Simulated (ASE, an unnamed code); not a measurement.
# A ladder of settings on Σ3 (112)[1-10] symmetric tilt boundary in MgSe (144 atoms)

One fixed geometry of Σ3 (112)[1-10] symmetric tilt boundary in MgSe (144 atoms) is solved on a ladder of settings. A setting counts as converged where the r.m.s. difference of forces stays under 1 % of the r.m.s. force.

Calculated with the unnamed code; Kohn-Sham DFT, PBE, PAW (set soft_2, large core), plane waves.

## (1) The starting structure

The cell holds 144 atoms: 72 Mg and 72 Se. Its edges and angles: a = 12.495 Å, b = 10.202 Å, c = 28.855 Å, α = 90.0°, β = 90.0°, γ = 90.0°. It derives from MgSe (zinc-blende). Zinc-blende MgSe (a = 5.89 Å); two grains mirrored in (112), tilt axis [1-10], misorientation 70.53 deg; 3 x 1 boundary periods, 2 lattice periods a grain, two boundaries a cell, upper grain shifted by [0, 0.17] of the boundary cell and opened by 0 Å, no atom removed; not relaxed, displaced by a Gaussian of 0.02 Å. Regions: lower grain, 72 atoms (36 Mg and 36 Se); upper grain, 72 atoms (36 Mg and 36 Se).

Limits known from the start: The host structure and its lattice constant were typed by rule, without a check against the phase diagram. Sampling is at Γ alone, for a cell whose shortest periodic width is 10 Å.

## (2) Plane-wave single point

This run is the reference for what follows, at a cutoff of 420 eV.

Input file input.yaml:

```yaml
crystal:
  lattice:
    - [12.49458, 0.0, 0.0]
    - [0.0, 10.20178, 0.0]
    - [0.0, 0.0, 28.85499]
  atoms:
    - { symbol: Mg, position: [0.83338, 0.66459, 0.04109] }
    - { symbol: Se, position: [0.83314, 0.75226, 0.12529] }
    - { symbol: Mg, position: [0.50173, 0.66577, 0.04124] }
    - { symbol: Se, position: [0.49788, 0.75067, 0.12443] }
    - { symbol: Mg, position: [0.6665, 0.00212, 0.00081] }
    - { symbol: Se, position: [0.66548, 0.08442, 0.08345] }
    - { symbol: Mg, position: [0.66678, 0.33666, 0.08303] }
    - { symbol: Se, position: [0.6654, 0.41533, 0.1673] }
    - { symbol: Mg, position: [0.66807, 0.66641, 0.16706] }
    - { symbol: Se, position: [0.669, 0.75332, 0.24961] }
    - { symbol: Mg, position: [0.83299, 9.0e-05, 0.1252] }
    - { symbol: Se, position: [0.83709, 0.08147, 0.20813] }
    - { symbol: Mg, position: [0.83172, 0.3334, 0.20794] }
    - { symbol: Se, position: [0.83542, 0.41725, 0.29175] }
    - { symbol: Mg, position: [0.83256, 0.66786, 0.29136] }
    - { symbol: Se, position: [0.83127, 0.74936, 0.37412] }
    - { symbol: Mg, position: [0.16661, 0.66649, 0.04332] }
    - { symbol: Se, position: [0.16487, 0.75294, 0.12487] }
    - { symbol: Mg, position: [0.33437, 0.00081, 0.9998] }
    - { symbol: Se, position: [0.33369, 0.0857, 0.08295] }
    - { symbol: Mg, position: [0.33287, 0.33252, 0.08421] }
    - { symbol: Se, position: [0.32933, 0.41739, 0.16679] }
    - { symbol: Mg, position: [0.33278, 0.66744, 0.16741] }
    - { symbol: Se, position: [0.33117, 0.75021, 0.24897] }
    - { symbol: Mg, position: [0.50131, 0.00141, 0.12384] }
    - { symbol: Se, position: [0.50062, 0.08512, 0.20802] }
    - { symbol: Mg, position: [0.50086, 0.33386, 0.20823] }
    - { symbol: Se, position: [0.49595, 0.41923, 0.2917] }
    - { symbol: Mg, position: [0.5008, 0.66972, 0.29069] }
    - { symbol: Se, position: [0.49878, 0.75083, 0.37651] }
    - { symbol: Mg, position: [0.66601, 0.00153, 0.24867] }
    - { symbol: Se, position: [0.66552, 0.08524, 0.33492] }
    [... 106 atom lines left out ...]
    - { symbol: Mg, position: [0.99918, 0.83432, 0.58323] }
    - { symbol: Se, position: [0.99715, 0.91886, 0.49935] }
    - { symbol: Mg, position: [0.16511, 0.1703, 0.62592] }
    - { symbol: Se, position: [0.16664, 0.25215, 0.54291] }
    - { symbol: Mg, position: [0.16617, 0.50069, 0.54161] }
    - { symbol: Se, position: [0.16609, 0.58816, 0.95839] }
kpoints:
  mp_grid: { grid: [1, 1, 1] }
hamiltonian:
  xc: pbe
  pseudopotentials: { kind: paw, core: large }
scf:
  occupations: { method: fermi_dirac, width: 0.025 }
output:
  forces: true
  stress: true
  populations: true
  dos:
    method: { smearing: { sigma: 0.08 } }
    de: 0.1
    projected:
      site_lists:
        Mg: [Mg]
        Se: [Se]
        lower_grain: [0, 1, 2, 3, 4, 5, 6, 7, 8, 9, 10, 11, 12, 13, 14, 15, 16, 17, 18, 19, 20, 21, 22, 23, 24, 25, 26, 27, 28, 29, 30, 31, 32, 33, 34, 35, 36, 37, 38, 39, 40, 41, 42, 43, 44, 45, 46, 47, 48, 49, 50, 51, 52, 53, 54, 55, 56, 57, 58, 59, 60, 61, 62, 63, 64, 65, 66, 67, 68, 69, 70, 71]
        upper_grain: [72, 73, 74, 75, 76, 77, 78, 79, 80, 81, 82, 83, 84, 85, 86, 87, 88, 89, 90, 91, 92, 93, 94, 95, 96, 97, 98, 99, 100, 101, 102, 103, 104, 105, 106, 107, 108, 109, 110, 111, 112, 113, 114, 115, 116, 117, 118, 119, 120, 121, 122, 123, 124, 125, 126, 127, 128, 129, 130, 131, 132, 133, 134, 135, 136, 137, 138, 139, 140, 141, 142, 143]
  eigenvalues: true
  write_density: true
  write_potential: true
  volumetric_format: npy
```

The run is started by

```
> dft run input.yaml --threads 8 --pin off --max-ram 15872MiB --backend cpu --events-out ev --progress --plain --runs-dir out
```

Numbers of over 12 decimals in the logs are rounded to 6 here.

Output:

```text
Engine: dft, aarch64-unknown-linux-gnu
Pseudopotentials: kind: paw
Pseudopotential: Mg, paw, valence charge 10, recommended cutoff 420 eV (normal), Mg.paw
Pseudopotential: Se, paw, valence charge 6, recommended cutoff 420 eV (normal), Se.paw#standard-large-core
[... 5 lines on functional and potentials left out ...]
Crystal: 144 atoms, lattice volume = 3678.058 Å³
Basis set: ecut = 420 eV, 71667 PW (Γ), exchange–correlation on 180×144×400 points (8 copies of the dense FFT grid, shifted against one another)
Bands: 720, of which v1, the nominal top of the filled ones, is band 576 counted from 1 (575 counted from 0)
Symmetry: 1 space group operations
Space group: P1 (ITA 1), of the structure as read, at distance tolerance 1.5e-4 Å
k-points: 1
[... 5 lines on functional and potentials left out ...]
Initial density: superposition of atomic densities (chi_scale 0.1, normalization cell, long waves kept (reshape's long-wave potential 0.26 eV rms))
Initial wavefunctions: pseudopotential atomic-orbital guess
Functional: x = pbe(κ = 0.804, μ = 0.219515), c = pbe(β = 0.066725)
SCF iter   1: F=—  HF=-324299.247661 eV  |F-HF|=—  |Δ(HF+E_count)|=         —  Δρ=3.48e-2  dr2=1.75e2  ethr=3.10e-3  ⟨swp⟩=9.0  Hψ=3415  notcnv=0  defer=61
preconditioner: auto → Resta (q_TF=auto, 2.248 Å⁻¹)  ε∞=3.5  [insulator: Δε(μ)=0.137 eV  Ē_g=9.244 eV  σ=0.025 eV  W_gap=0.88  n_scr=718 (ndim 8)  ℏωp=14.7 eV  f_vac=0.006  D(μ)=10.35/eV (n_scr^D=22)  ε∞_Penn≈3.5]
SCF iter   2: F=—  HF=-324297.282721 eV  |F-HF|=—  |Δ(HF+E_count)|=    1.96e0  Δρ=2.17e-2  dr2=2.34e2  ethr=3.10e-3  ⟨swp⟩=4.0  Hψ=1356  notcnv=0  defer=131
SCF iter   3: F=—  HF=-324289.184470 eV  |F-HF|=—  |Δ(HF+E_count)|=    8.10e0  Δρ=1.39e-2  dr2=2.97e1  ethr=3.10e-3  ⟨swp⟩=3.0  Hψ=839  notcnv=0  defer=134
SCF iter   4: F=—  HF=-324287.117190 eV  |F-HF|=—  |Δ(HF+E_count)|=    2.07e0  Δρ=6.64e-3  dr2=7.85e0  ethr=2.58e-3  ⟨swp⟩=2.0  Hψ=837  notcnv=0  defer=132
SCF iter   5: F=—  HF=-324287.336383 eV  |F-HF|=—  |Δ(HF+E_count)|=   2.19e-1  Δρ=8.02e-3  dr2=3.35e1  ethr=6.81e-4  ⟨swp⟩=4.0  Hψ=829  notcnv=0  defer=132  recentre
SCF iter   6: F=—  HF=-324286.974857 eV  |F-HF|=—  |Δ(HF+E_count)|=   3.62e-1  Δρ=4.52e-3  dr2=6.10e0  ethr=6.81e-4  ⟨swp⟩=2.0  Hψ=851  notcnv=0  defer=132
SCF iter   7: F=—  HF=-324286.876305 eV  |F-HF|=—  |Δ(HF+E_count)|=   9.86e-2  Δρ=2.15e-3  dr2=1.25e0  ethr=5.30e-4  ⟨swp⟩=2.0  Hψ=668  notcnv=0  defer=132
SCF iter   8: F=—  HF=-324286.884070 eV  |F-HF|=—  |Δ(HF+E_count)|=   7.76e-3  Δρ=2.25e-3  dr2=3.64e0  ethr=1.08e-4  ⟨swp⟩=3.0  Hψ=822  notcnv=0  defer=132  recentre
SCF iter   9: F=—  HF=-324286.842305 eV  |F-HF|=—  |Δ(HF+E_count)|=   4.18e-2  Δρ=8.96e-4  dr2=3.46e-1  ethr=1.08e-4  ⟨swp⟩=2.0  Hψ=591  notcnv=0  defer=132
SCF iter  10: F=—  HF=-324286.836012 eV  |F-HF|=—  |Δ(HF+E_count)|=   6.29e-3  Δρ=5.59e-4  dr2=2.23e-1  ethr=3.00e-5  ⟨swp⟩=2.0  Hψ=838  notcnv=0  defer=132
SCF iter  11: F=—  HF=-324286.833615 eV  |F-HF|=—  |Δ(HF+E_count)|=   2.40e-3  Δρ=2.18e-4  dr2=6.04e-3  ethr=1.94e-5  ⟨swp⟩=2.0  Hψ=642  notcnv=0  defer=132
SCF iter  12: F=—  HF=-324286.833008 eV  |F-HF|=—  |Δ(HF+E_count)|=   6.07e-4  Δρ=8.97e-5  dr2=1.30e-3  ethr=5.24e-7  ⟨swp⟩=2.0  Hψ=818  notcnv=0  defer=132
SCF iter  13: F=—  HF=-324286.832972 eV  |F-HF|=—  |Δ(HF+E_count)|=   3.63e-5  Δρ=5.68e-5  dr2=5.24e-4  ethr=1.13e-7  ⟨swp⟩=3.0  Hψ=873  notcnv=0  defer=132
SCF iter  14: F=—  HF=-324286.832940 eV  |F-HF|=—  |Δ(HF+E_count)|=   3.14e-5  Δρ=2.25e-5  dr2=8.18e-5  ethr=4.55e-8  ⟨swp⟩=2.0  Hψ=624  notcnv=0  defer=132
SCF iter  15: F=—  HF=-324286.832564 eV  |F-HF|=—  |Δ(HF+E_count)|=   3.77e-4  Δρ=9.29e-6  dr2=1.50e-5  ethr=7.10e-9  ⟨swp⟩=2.0  Hψ=1047  notcnv=0  defer=132
SCF iter  16: F=—  HF=-324286.832564 eV  |F-HF|=—  |Δ(HF+E_count)|=   2.01e-7  Δρ=4.37e-6  dr2=2.67e-6  ethr=1.31e-9  ⟨swp⟩=2.0  Hψ=803  notcnv=0  defer=132
SCF iter  17: F=—  HF=-324286.832564 eV  |F-HF|=—  |Δ(HF+E_count)|=   7.72e-8  Δρ=3.11e-6  dr2=1.21e-6  ethr=2.32e-10  ⟨swp⟩=2.0  Hψ=812  notcnv=0  defer=132
SCF iter  18: F=—  HF=-324286.832564 eV  |F-HF|=—  |Δ(HF+E_count)|=   2.81e-8  Δρ=1.30e-6  dr2=3.03e-7  ethr=1.05e-10  ⟨swp⟩=2.0  Hψ=815  notcnv=0  defer=132
SCF iter  19: F=-324286.832563 eV  HF=-324286.832564 eV  |F-HF|=6.39e-8  |Δ(HF+E_count)|=   6.29e-9  Δρ=6.63e-7  dr2=7.31e-8  ethr=8.68e-12  ⟨swp⟩=27.0  Hψ=7291  notcnv=0
SCF 1 converged in 19 iterations: F = -324286.832563 eV  dr2 = 7.31e-8
  greatest PAW one-centre occupation: 1.000 electrons in one spin orbital (limit 2), on the Mg atom at site 60 (counted from 0), in its partial waves of l = 0
SCF converged after 19 iterations
Free energy (F): -324286.832563 eV
Harris-Foulkes:  -324286.832564 eV  (|F-HF|=6.39e-8)
Internal energy: -324286.733131 eV  (E = F + TS)
E sigma→0 (E₀):  -324286.782847 eV
Entropy (-TS):   -0.099433 eV (-0.691 meV/atom)
Fermi energy:    4.935324 eV
--- Per-component energies (eV) ---
  E_band       = -26849.767073
  E_kinetic    = 12914.978392
  E_local      = -141688.130728  (includes V_loc(G=0)·N_el)
  E_nonlocal   = 10696.913022
  E_hartree    = 51272.349646
  E_xc         = -15928.810910
  E_vxc        = -8729.828031  (∫ρ·V_xc dr)
  E_paw        = -179739.121063  (= ΣΔE_a)
  E_vpaw       = -2588.400917  (= ΣTr[D̂ρ^β])
  E_aug_tail   = 0.000006  (compensation charges beyond the density's cutoff)
  E_ewald      = -61814.911495
  E_smearing   = -0.099433  (= −TS)
  E_closure    = -0.000000  (closes the sum)
  Σ components = -324286.832563   (vs F -324286.832563, Δ=0.00e0)
--- Forces (eV/Å), atoms counted from 1 ---
  atom   1  Mg     0.02499245    -0.54432801     1.68730871
  atom   2  Se     0.04240423    -0.08219454    -0.09568272
  atom   3  Mg    -0.08932871    -0.74178903     1.76633363
  atom   4  Se     0.20105415     0.09993700     0.15164033
  atom   5  Mg    -0.02841459     1.19967067     0.42243923
  atom   6  Se     0.23762444     0.10926742    -0.28504677
  atom   7  Mg    -0.02326154     0.30904689    -0.40715440
  atom   8  Se     0.08270575     0.15088366     0.13055700
  atom   9  Mg    -0.17911385    -0.07110062    -0.27339221
  atom  10  Se    -0.21208129    -0.08543636     0.15895874
  atom  11  Mg     0.01671120    -0.01857625    -0.11778881
  atom  12  Se    -0.32266638     0.16414848     0.05602816
  atom  13  Mg     0.11680740    -0.03898835    -0.05487596
  atom  14  Se    -0.32657087    -0.02878672     0.17430690
[...]
atom 143  Mg    -0.02315308     0.63549638     0.74665587
  atom 144  Se     0.15903156    -1.02220126    -2.27529296
  max |Σ_I F_I| component: 1.17e-5 eV/Å
--- Stress (GPa, compression-positive) ---
        4.689148       0.037697       0.032534
        0.037697       3.711082       0.365488
        0.032534       0.365488       3.975982
  P = ⅓ Tr σ = 4.1254 GPa (41.254 kbar)
--- Band table (eV) ---
  k-point 0: bands = ["-71.9562", "-71.9531", "-71.9416", "-71.9404", [... 704 levels ...], "10.1399", "10.1491", "10.1528", "10.1668", "10.1730", "10.1918", "10.1967", "10.2137", "10.2894", "10.3028", "10.3174", "10.3308"]
--- Löwdin populations: 144 sites ---
  site symbol       q [e]
     0     Mg      8.5781
     1     Se      7.2682
     2     Mg      8.5738
[...]
143     Se      7.0837
  spilling = 0.009664 (of n_electrons = 1152.000000)
```

The job ended after 99 s (8 threads of Arm Neoverse V2, shared host; peak memory 5.8 GiB).

The program notes that potentials were chosen by core size.

The run gave:

| Quantity | Value |
| --- | --- |
| free energy | -324286.8326 eV |
| free energy per atom | -2251.9919 eV/atom |
| SCF cycles | 19 |
| pressure | 4.125 GPa |
| r.m.s. force component | 0.5528 eV/Å |
| longest force | 3.172 eV/Å |
| Fermi energy | 4.935 eV |
| levels partly filled by over 2 per cent | 7 |
| spilling of the projection | 0.009664 |

The r.m.s. force component of 0.55 eV/Å and the pressure of 4.1 GPa set the scale for the differences below.

## (3) Functional r2SCAN (small core, 500 eV)

The meta-GGA r2SCAN uses the kinetic energy density as well as the density and its gradient. Besides, the potentials change from large to small cores and the cutoff goes from 420 to 500 eV.

This step: Kohn-Sham DFT, r2SCAN, PAW (set soft_2), plane waves (unnamed code).

Changes to input.yaml since step 2:

```diff
@@ -10,4 +10,3 @@
 hamiltonian:
-  xc: pbe
-  pseudopotentials: { kind: paw, core: large }
+  xc: r2scan
 scf:
@@ -19,3 +18,3 @@
   dos:
-    method: { smearing: { sigma: 0.08 } }
+    method: { smearing: { sigma: 0.15 } }
     de: 0.1
@@ -28,4 +27 @@
   eigenvalues: true
-  write_density: true
-  write_potential: true
-  volumetric_format: npy
```

Output:

```text
[...]
Crystal: 144 atoms, lattice volume = 3678.058 Å³
Basis set: ecut = 500 eV, 93353 PW (Γ), exchange–correlation on 384×300×864 points (64 copies of the dense FFT grid, shifted against one another)
Bands: 1124, of which v1, the nominal top of the filled ones, is band 936 counted from 1 (935 counted from 0)
Symmetry: 1 space group operations
[...]
k-points: 1
[...]
SCF iter   1: F=—  HF=-533295.010811 eV  |F-HF|=—  |Δ(HF+E_count)|=         —  Δρ=8.42e-3  dr2=1.16e1  dr2_τ=6.26e-1  ethr=1.77e-3  ⟨swp⟩=6.0  Hψ=4040  notcnv=0  defer=61
[...]
SCF iter  19: F=—  HF=-533295.832423 eV  |F-HF|=—  |Δ(HF+E_count)|=   2.53e-8  Δρ=1.32e-6  dr2=1.90e-7  dr2_τ=5.64e-10  ethr=2.22e-11  ⟨swp⟩=2.0  Hψ=1157  notcnv=0  defer=176
SCF iter  20: F=-533295.832423 eV  HF=-533295.832423 eV  |F-HF|=5.22e-8  |Δ(HF+E_count)|=   5.24e-9  Δρ=8.33e-7  dr2=8.25e-8  dr2_τ=2.56e-10  ethr=5.34e-12  ⟨swp⟩=11.0  Hψ=5467  notcnv=0
SCF 1 converged in 20 iterations: F = -533295.832423 eV  dr2 = 8.25e-8
[...]
SCF converged after 20 iterations
Free energy (F): -533295.832423 eV
[...]
Internal energy: -533295.732652 eV  (E = F + TS)
E sigma→0 (E₀):  -533295.782537 eV
Entropy (-TS):   -0.099771 eV (-0.693 meV/atom)
Fermi energy:    5.976162 eV
[...]
Σ components = -533295.832423   (vs F -533295.832423, Δ=0.00e0)
--- Forces (eV/Å), atoms counted from 1 ---
  atom   1  Mg     0.02529500    -0.67773708     1.61159890
  atom   2  Se     0.03952992    -0.07758680    -0.09113677
  atom   3  Mg    -0.09436084    -0.88067466     1.69519034
  atom   4  Se     0.20783660     0.11312695     0.16098623
[...]
atom 144  Se     0.16305124    -0.96224055    -2.55574878
  max |Σ_I F_I| component: 3.15e-4 eV/Å
--- Stress (GPa, compression-positive) ---
        3.576596       0.038236       0.031741
        0.038236       2.548705       0.361108
        0.031740       0.361108       2.935055
  P = ⅓ Tr σ = 3.0201 GPa (30.201 kbar)
--- Band table (eV) ---
[...]
--- Löwdin populations: 144 sites ---
  site symbol       q [e]
     0     Mg      8.5500
     1     Se     17.3079
     2     Mg      8.5461
[...]
143     Se     17.1399
  spilling = 0.005542 (of n_electrons = 1872.000000)
```

The job ended after 6.3 min (8 threads; peak memory 13 GiB).

The program notes that it cut back its work space to fit the memory limit.

Keys that differ from the reference: hamiltonian.pseudopotentials.core removed, hamiltonian.pseudopotentials.kind removed and hamiltonian.xc = "r2scan".

Forces differ from the reference by 88 meV/Å r.m.s., 16 % of their size; the pressure by -1.1 GPa. It took 6.3 min and 20 cycles; the reference's time can't be set against it, since the two runs asked for unlike analyses.

## (4) Cutoff 200 eV

A lower cutoff means fewer plane waves; the question is what that does to the forces. It goes from 420 to 200 eV.

This step: Kohn-Sham DFT, PBE, PAW (set soft_2, large core), plane waves (unnamed code).

Changes to input.yaml since step 3:

```diff
@@ -10,3 +10,4 @@
 hamiltonian:
-  xc: r2scan
+  xc: pbe
+  pseudopotentials: { kind: paw, core: large }
 scf:
@@ -16,5 +17,5 @@
   stress: true
-  populations: true
+  populations: intrinsic
   dos:
-    method: { smearing: { sigma: 0.15 } }
+    method: { smearing: { sigma: 0.1 } }
     de: 0.1
@@ -27 +28,3 @@
   eigenvalues: true
+basis:
+  ecutwfc: "200 eV"
```

Output:

```text
Warning: basis.ecutwfc = 200 eV is below the records' recommended 420 eV, and the density's cutoff is lower with it unless basis.ecutrho_ratio is high enough to keep the records' density cutoff: compare with a run at a higher cutoff
[...]
Crystal: 144 atoms, lattice volume = 3678.058 Å³
Basis set: ecut = 200 eV, 23681 PW (Γ), exchange–correlation on 120×96×270 points (8 copies of the dense FFT grid, shifted against one another)
Bands: 720, of which v1, the nominal top of the filled ones, is band 576 counted from 1 (575 counted from 0)
Symmetry: 1 space group operations
[...]
k-points: 1
[...]
SCF iter   1: F=—  HF=-324103.726165 eV  |F-HF|=—  |Δ(HF+E_count)|=         —  Δρ=3.18e-2  dr2=1.75e2  ethr=3.10e-3  ⟨swp⟩=8.0  Hψ=3101  notcnv=0  defer=80
[...]
SCF iter  21: F=-324095.939801 eV  HF=-324095.939801 eV  |F-HF|=1.76e-8  |Δ(HF+E_count)|=   2.68e-9  Δρ=5.51e-7  dr2=3.11e-8  ethr=8.68e-12  ⟨swp⟩=2.0  Hψ=1536  notcnv=0
SCF 1 converged in 21 iterations: F = -324095.939801 eV  dr2 = 3.11e-8
[...]
SCF converged after 21 iterations
Free energy (F): -324095.939801 eV
[...]
Internal energy: -324095.831771 eV  (E = F + TS)
E sigma→0 (E₀):  -324095.885786 eV
Entropy (-TS):   -0.108030 eV (-0.750 meV/atom)
Fermi energy:    4.959570 eV
[...]
--- Forces (eV/Å), atoms counted from 1 ---
  atom   1  Mg     0.02837379    -0.55200222     1.66181961
  atom   2  Se     0.03989385    -0.08221667    -0.09762472
  atom   3  Mg    -0.09633370    -0.75118065     1.74237104
  atom   4  Se     0.20387768     0.10254933     0.15338778
  atom   5  Mg    -0.02613416     1.17400998     0.41285861
  atom   6  Se     0.23777833     0.09731765    -0.28976398
  atom   7  Mg    -0.02482679     0.29666532    -0.41881972
  atom   8  Se     0.08292643     0.15562912     0.13660271
  atom   9  Mg    -0.18584187    -0.07046755    -0.28242572
  atom  10  Se    -0.21737959    -0.08699212     0.16073920
  atom  11  Mg     0.02240761    -0.02127249    -0.12610777
  atom  12  Se    -0.32614477     0.16580434     0.06029758
  atom  13  Mg     0.12539674    -0.04092734    -0.05614761
  atom  14  Se    -0.33129928    -0.03103733     0.17539479
[...]
atom 143  Mg    -0.01736067     0.63718201     0.74970218
  atom 144  Se     0.15810248    -1.01161093    -2.35978643
  max |Σ_I F_I| component: 8.40e-3 eV/Å
--- Stress (GPa, compression-positive) ---
        4.553073       0.039035       0.035462
        0.039035       3.634043       0.364913
        0.035462       0.364913       3.689117
  P = ⅓ Tr σ = 3.9587 GPa (39.587 kbar)
--- Band table (eV) ---
[...]
--- intrinsic populations: 144 sites ---
  site symbol       q [e]
     0     Mg      8.5833
     1     Se      7.3849
     2     Mg      8.5791
[...]
143     Se      7.3475
  spilling = -0.000000 (of n_electrons = 1152.000000)
```

Elapsed: 40 s, on 8 threads; peak memory 2.3 GiB; 5 min of CPU time.

The program notes that the cutoff lies under the one recommended for these potentials.

Forces differ from the reference by 19 meV/Å r.m.s., 3.4 % of their size, over a tolerance of 1 %; the energy by +1326 meV/atom and the pressure by -0.17 GPa. The setting is coarser than the default on purpose.

(Part 1 of 2 ends here.)

[Logs are printed without paths, hosts, clocks, repeated set-up lines and the standing remarks that a program may print on its own settings, such as how far it seeks lower states.]

[Hosts, paths, dates, database ids (printed as entryN), source tags and the programs' standing remarks are cut or masked in the printed files.]
